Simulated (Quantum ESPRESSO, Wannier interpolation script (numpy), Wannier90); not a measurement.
# 1T MoF2 monolayer: spin Hall conductivity from Wannier functions, part 2 of 2

Wanted: a Wannier model of 1T MoF2 monolayer with spin–orbit coupling and its spin Hall conductivity.

Quantum ESPRESSO and Wannier90; PBE with U = 2 eV on Mo, plane waves, spinors with spin–orbit coupling; Wannier interpolation.

So far. Step 3 (Relaxation): Over 6 geometries the lattice constant goes from 2.802 to 2.795 Å and the thickness between the outer atoms from 2.94 to 2.94 Å; the total force ends at 0.0071 eV/Å. Step 4 (SCF on spinors): The moments are lost.

## 8. Wannier90

Level of this step: PBE+U plane-wave DFT on spinors with spin-orbit coupling, PseudoDojo norm-conserving fully relativistic potentials; Wannier functions (Wannier90).

The subspace is chosen for smoothness across the zone with the frozen states kept; with no localisation steps the functions are the projections of the trial orbitals on that subspace.

The input, w.win:

```
num_wann = 28
num_bands = 94
exclude_bands = 1-8
dis_win_max = 28.81
dis_froz_max = 2.84
dis_num_iter = 40
dis_conv_tol = 1e-7
dis_mix_ratio = 0.8
num_iter = 0
conv_tol = 1e-6
conv_window = 4
num_print_cycles = 50
guiding_centres = true
spinors = true
spn_formatted = true
write_u_matrices = true
begin projections
f=0.000000,0.000000,0.500000:s;d
f=0.333333,0.666667,0.595248:s;p
f=0.666667,0.333333,0.404752:s;p
end projections
begin unit_cell_cart
ang
 2.79513617 0.00000000 0.00000000
 -1.39756808 2.42065893 0.00000000
 0.00000000 0.00000000 15.43000000
end unit_cell_cart
begin atoms_frac
Mo 0.00000000 0.00000000 0.50000000
F 0.33333333 0.66666667 0.59524758
F 0.66666667 0.33333333 0.40475242
end atoms_frac
mp_grid = 6 6 1
begin kpoints
 0.0000000000 0.0000000000 0.0000000000
 0.0000000000 0.1666666667 0.0000000000
 0.0000000000 0.3333333333 0.0000000000
 ... (the rest of the uniform mesh)
end kpoints
```

Launch:

```bash
$ OMP_NUM_THREADS=1 mpirun -n 4 wannier90.x w > wannier90.out
```

What it wrote:

```text
[excerpt: banners, tables of k-points and intermediate centres left out]
                                    SYSTEM
                                    ------
                              Lattice Vectors (Ang)
                    a_1     2.795136   0.000000   0.000000
                    a_2    -1.397568   2.420659   0.000000
                    a_3     0.000000   0.000000  15.430000
                   Unit Cell Volume:     104.40048  (Ang^3)
                        Reciprocal-Space Vectors (Ang^-1)
                    b_1     2.247900   1.297825  -0.000000
                    b_2     0.000000   2.595651   0.000000
                    b_3     0.000000  -0.000000   0.407206
 *----------------------------------------------------------------------------*
 |   Site       Fractional Coordinate          Cartesian Coordinate (Ang)     |
 +----------------------------------------------------------------------------+
 | mo   1   0.00000   0.00000   0.50000   |    0.00000   0.00000   7.71500    |
 | f    1   0.33333   0.66667   0.59525   |   -0.00000   1.61377   9.18467    |
 | f    2   0.66667   0.33333   0.40475   |    1.39757   0.80689   6.24533    |
 *----------------------------------------------------------------------------*
                                ------------
[... cut ...]
  WF centre and spread   10  (  0.000000, -0.000000,  7.715000 )     1.11883708
  WF centre and spread   11  ( -0.000000, -0.000000,  7.715000 )     1.11886000
  WF centre and spread   12  (  0.000000, -0.000000,  7.715000 )     1.11883746
  WF centre and spread   13  ( -0.000012,  1.613780,  9.163932 )     0.43584886
  WF centre and spread   14  ( -0.000012,  1.613780,  9.163930 )     0.43589175
  WF centre and spread   15  ( -0.000000,  1.613773,  9.163550 )     0.52628982
  WF centre and spread   16  ( -0.000000,  1.613773,  9.163555 )     0.52630745
  WF centre and spread   17  (  0.000011,  1.614564,  9.163792 )     0.51339336
  WF centre and spread   18  (  0.000011,  1.614564,  9.163787 )     0.51340446
  WF centre and spread   19  ( -0.000000,  1.612973,  9.163792 )     0.51339267
  WF centre and spread   20  ( -0.000000,  1.612973,  9.163788 )     0.51340377
  WF centre and spread   21  (  1.397580,  0.806879,  6.266068 )     0.43584887
  WF centre and spread   22  (  1.397580,  0.806879,  6.266070 )     0.43589176
  WF centre and spread   23  (  1.397568,  0.806886,  6.266450 )     0.52628983
  WF centre and spread   24  (  1.397568,  0.806886,  6.266445 )     0.52630746
  WF centre and spread   25  (  1.397557,  0.806095,  6.266208 )     0.51339337
  WF centre and spread   26  (  1.397557,  0.806095,  6.266213 )     0.51340446
  WF centre and spread   27  (  1.397568,  0.807686,  6.266208 )     0.51339267
  WF centre and spread   28  (  1.397568,  0.807686,  6.266212 )     0.51340377
  Sum of centres and spreads ( 11.180545, 19.365271,216.020000 )    23.66333435
         Spreads (Ang^2)       Omega I      =    19.662241647
        ================       Omega D      =     0.000684264
                               Omega OD     =     4.000408388
    Final Spread (Ang^2)       Omega Total  =    23.663334299
 Writing checkpoint file w.chk... done
 *---------------------------------------------------------------------------*
 |                               PLOTTING                                    |
 *---------------------------------------------------------------------------*
 *===========================================================================*
 *===========================================================================*
 All done: wannier90 exiting
```

Hardware: 4 MPI ranks of Arm Neoverse V2, shared host.

Wannier90's subspace iteration was stopped at its cap, which is common practice; the check of the interpolation is the first test of the model.

Numbers from this step:

```yaml
gauge_invariant_spread: 19.66 Å²
diagonal_spread: 6.84e-4 Å²
off_diagonal_spread: 4.000 Å²
total_spread: 23.66 Å²
```

## 9. Check of the interpolation

Before any sum the model is held against the path.

The input, w.win:

```
(the same file with)
geninterp = true
```

Launch:

```bash
$ OMP_NUM_THREADS=1 postw90.x w > geninterp.out
```

What it wrote:

```text
[excerpt: banners, tables of k-points and intermediate centres left out]
                                    SYSTEM
                                    ------
                              Lattice Vectors (Ang)
                    a_1     2.795136   0.000000   0.000000
                    a_2    -1.397568   2.420659   0.000000
                    a_3     0.000000   0.000000  15.430000
                   Unit Cell Volume:     104.40048  (Ang^3)
                        Reciprocal-Space Vectors (Ang^-1)
                    b_1     2.247900   1.297825  -0.000000
                    b_2     0.000000   2.595651   0.000000
                    b_3     0.000000  -0.000000   0.407206
 *----------------------------------------------------------------------------*
 |   Site       Fractional Coordinate          Cartesian Coordinate (Ang)     |
 +----------------------------------------------------------------------------+
 | mo   1   0.00000   0.00000   0.50000   |    0.00000   0.00000   7.71500    |
 | f    1   0.33333   0.66667   0.59525   |   -0.00000   1.61377   9.18467    |
 | f    2   0.66667   0.33333   0.40475   |    1.39757   0.80689   6.24533    |
 *----------------------------------------------------------------------------*
 *-------------------------------- POSTW90 -----------------------------------*
 |  Number of Wannier Functions               :                28             |
 |  Number of electrons per state             :                 1             |
 |  Scissor shift applied to conduction bands :             0.000             |
 |  Number of valence bands                   :       not defined             |
 |  Fermi energy (eV)                         :             0.000             |
 |  Output verbosity (1=low, 5=high)          :                 1             |
[... cut ...]
 *----------------------------------------------------------------------------*
 *----------------------------------------------------------------------------*
 *------------------------Generic Band Interpolation--------------------------*
 |  Compute Properties at given k-points      :                 T             |
 |  Calculate band gradients                  :                 F             |
 |  Write data into a single file             :                 T             |
 *----------------------------------------------------------------------------*
 *---------------------------------- K-MESH ----------------------------------*
 +----------------------------------------------------------------------------+
 |                    Distance to Nearest-Neighbour Shells                    |
 |                    ------------------------------------                    |
 |          Shell             Distance (Ang^-1)          Multiplicity         |
 |          -----             -----------------          ------------         |
 +----------------------------------------------------------------------------+
 | The b-vectors are chosen automatically                                     |
 | The following shells are used:                       1,  2                 |
 +----------------------------------------------------------------------------+
 |                        Shell   # Nearest-Neighbours                        |
 |                        -----   --------------------                        |
 |                          1               2                                 |
 |                          2               6                                 |
 +----------------------------------------------------------------------------+
 | Completeness relation is fully satisfied [Eq. (B1), PRB 56, 12847 (1997)]  |
 +----------------------------------------------------------------------------+
 |                  b_k Vectors (Ang^-1) and Weights (Ang^2)                  |
 |                  ----------------------------------------                  |
 |            No.         b_k(x)      b_k(y)      b_k(z)        w_b           |
 |            ---        --------------------------------     --------        |
 +----------------------------------------------------------------------------+
 |                           b_k Directions (Ang^-1)                          |
 |                           -----------------------                          |
 |            No.           x           y           z                         |
 |            ---        --------------------------------                     |
 +----------------------------------------------------------------------------+
 Reading restart information from file w.chk :
 written on   at 00:52:17 ... done
 *---------------------------------------------------------------------------*
 |                      Generic Band Interpolation routines                  |
 *---------------------------------------------------------------------------*
 |                                All done.                                  |
 *---------------------------------------------------------------------------*
 *===========================================================================*
 *===========================================================================*
 All done: postw90 exiting
```

Hardware: 1 MPI rank.

Wannier model against the run's bands. The electronic bands at the labelled points (eV, zero at the Fermi level; # counts the bands kept):

```tsv
point	#5	#6	#7	#8	#9	#10	#11	#12
Γ	-3.07	-3.07	-1.41	-1.41	-1.23	-1.23	1.95	1.95
halfway	-3.09	-3.08	-1.26	-1.26	0.15	0.15	1.60	1.60
M	-3.98	-3.97	1.38	1.38	1.78	1.78	1.91	1.91
halfway	-3.03	-3.03	0.71	0.71	1.18	1.18	2.04	2.04
K	-1.26	-1.26	-1.17	-1.16	0.72	0.72	2.40	2.40
halfway	-2.35	-2.35	-2.10	-2.10	0.97	0.97	1.80	1.80
Γ	-3.07	-3.07	-1.41	-1.41	-1.23	-1.23	1.95	1.95
```

The same for DFT:

```tsv
point	#5	#6	#7	#8	#9	#10	#11	#12
Γ	-3.07	-3.07	-1.41	-1.41	-1.23	-1.23	1.95	1.95
M	-3.98	-3.97	1.38	1.38	1.78	1.78	1.91	1.91
K	-1.26	-1.26	-1.17	-1.16	0.72	0.72	2.27	2.27
Γ	-3.07	-3.07	-1.41	-1.41	-1.23	-1.23	1.95	1.95
```

Read from the output:

| Property | Result |
| --- | --- |
| miss along the path near the Fermi energy, r.m.s. | 0.0669 eV |
| miss along the path near the Fermi energy, largest | 0.193 eV |

## 10. Interpolation on dense meshes

Now the model is summed over the zone. Several meshes show the convergence; the finer ones use the symmetry of the state to skip equivalent points.

A script takes Wannier90's subspace and gauge as they are, with no iterations of its own, and reads the exact spin matrices. Pairs of states closer than 0.02 eV are damped in the spin and orbital sums (the key broadening serves the optics alone). Meshes are rounded to multiples of the Wannier mesh, and the results are averaged over the point group, which imposes its zeros and equalities. The cell holds 15.4 Å along the normal, vacuum included. Logs give S/cm of that cell; tables and results give the sheet's conductance, and components with a current or field along the normal have no meaning. The axis is that of the majority spin, which the programs print as a positive magnetization.

The input, berry.in:

```
seed = w
model = wannier90
reduce_mesh = true
fermi_energy = 0.79177
temperature = 100
threads = 4
electrons = 20
meshes = 66 66 1  144 144 1  216 216 1
outer_window = -25.24 28.81
frozen_window = -25.24 2.84
broadening = 0.2
```

Launch:

```bash
$ python berry.py berry.in
```

What it wrote:

```text
Wannier interpolation of Berry-phase quantities

 bands 94, functions 28, k-points 36 (6 6 1), neighbours 8
 states in the outer window: 70 to 92; frozen: 22 to 24
 subspace: Omega_I = 19.6622 A^2 [...]; least singular value of the projections 1.85e-01; [...]; share on the trial orbitals 0.9719
 total spread 23.6633 A^2
   n      centre (A)                     spread (A^2)
   1    0.0000    0.0000    7.7150     2.4063
   2    0.0000    0.0000    7.7150     2.4069
   3    0.0000    0.0000    7.7150     1.1343
   4    0.0000    0.0000    7.7150     1.1344
   5    0.0000    0.0000    7.7150     1.0375
   6    0.0000    0.0000    7.7150     1.0375
[...]
sums are averaged over 24 operations of the point group (12 with time reversal)
 Fermi level of the model for 20 electrons at 100 K: 1.0883 eV (+296 meV from the typed one)
 model ready after 2 s

 anomalous Hall conductivity at the Fermi level (S/cm)
   mesh            T = 0: yz          zx          xy    |  T: yz          zx          xy       seconds   points summed
   66   66    1          0.0         0.0         0.0  |         0.0         0.0         0.0       1.6      4356
  144  144    1          0.0         0.0         0.0  |         0.0         0.0         0.0       0.9      2196
  216  216    1          0.0         0.0         0.0  |         0.0         0.0         0.0       1.7      4572
 mesh 66 66 1: spin Hall z:xy x:yz y:zx      13.3      -5.1      -4.7; orbital     950.1    -127.5    -249.2; Nernst   0.000   0.000   0.000
 mesh 144 144 1: spin Hall z:xy x:yz y:zx      14.5      -5.1      -4.7; orbital     944.5    -127.3    -248.2; Nernst   0.000   0.000   0.000
 mesh 216 216 1: spin Hall z:xy x:yz y:zx      12.6      -5.1      -4.7; orbital     939.9    -127.1    -247.3; Nernst   0.000   0.000   0.000
 largest part removed by the averaging on the shifted mesh 66 66 1 (noise of model and mesh): ahc 0, shc 1, ohc 8

 at the Fermi level, T = 100 K: states below 20.000, density of states 0.693 /eV a cell
[...]
plasma energies xx yy zz (eV):    4.843    4.843    0.000
[...]
spin Hall conductivity ((hbar/e) S/cm); rows current, columns field
   x        -1.6        0.0        0.0
             0.0        1.6       -5.1
             0.0        4.7        0.0
   y         0.0        1.6        5.1
             1.6        0.0        0.0
            -4.7        0.0        0.0
   z         0.0       12.6        0.0
           -12.6        0.0        0.0
             0.0        0.0        0.0
 orbital (atom-centred) Hall conductivity ((hbar/e) S/cm); rows current, columns field
   x       196.6        0.0        0.0
             0.0     -196.6     -127.1
             0.0      247.3        0.0
   y         0.0     -196.6      127.1
          -196.6        0.0        0.0
          -247.3        0.0        0.0
   z         0.0      939.9        0.0
          -939.9        0.0        0.0
             0.0        0.0        0.0
[...]
done after 6 s
```

The job ended after 6.4 s (4 threads; peak memory 0.25 GiB; 20 s of CPU time).

The model misses the run's bands near the Fermi energy by more than 50 meV r.m.s. or 400 meV, so its sums are not taken as properties.

Numbers from this step:

* least singular value of the projections: 0.1849
* miss along the path near the Fermi energy, r.m.s.: 0.0669 eV
* miss along the path near the Fermi energy, largest: 0.193 eV

## 11. Summary of results

| Item | Value |
| --- | --- |
| Hall conductivities | none obtained |

No Hall value is taken from this chain: the model missed its limits, as told above.

[Logs and program files are shortened in this print: banners, set-up blocks, solver, clock and traceback lines can be left out without a mark of their own.]

[Logs are printed without paths, hosts, clocks, repeated set-up lines and the standing remarks that a program may print on its own settings, such as how far it seeks lower states.]

[Hosts, paths, dates, database ids (printed as entryN), source tags and the programs' standing remarks are cut or masked in the printed files.]

[Where a cell is said to come from a database of computed structures, the database is the Materials Project.]

[Lattice constants of own cells that a recipe calls measured were typed without a cited source.]

[This study's Quantum ESPRESSO runs used version 7.5.]
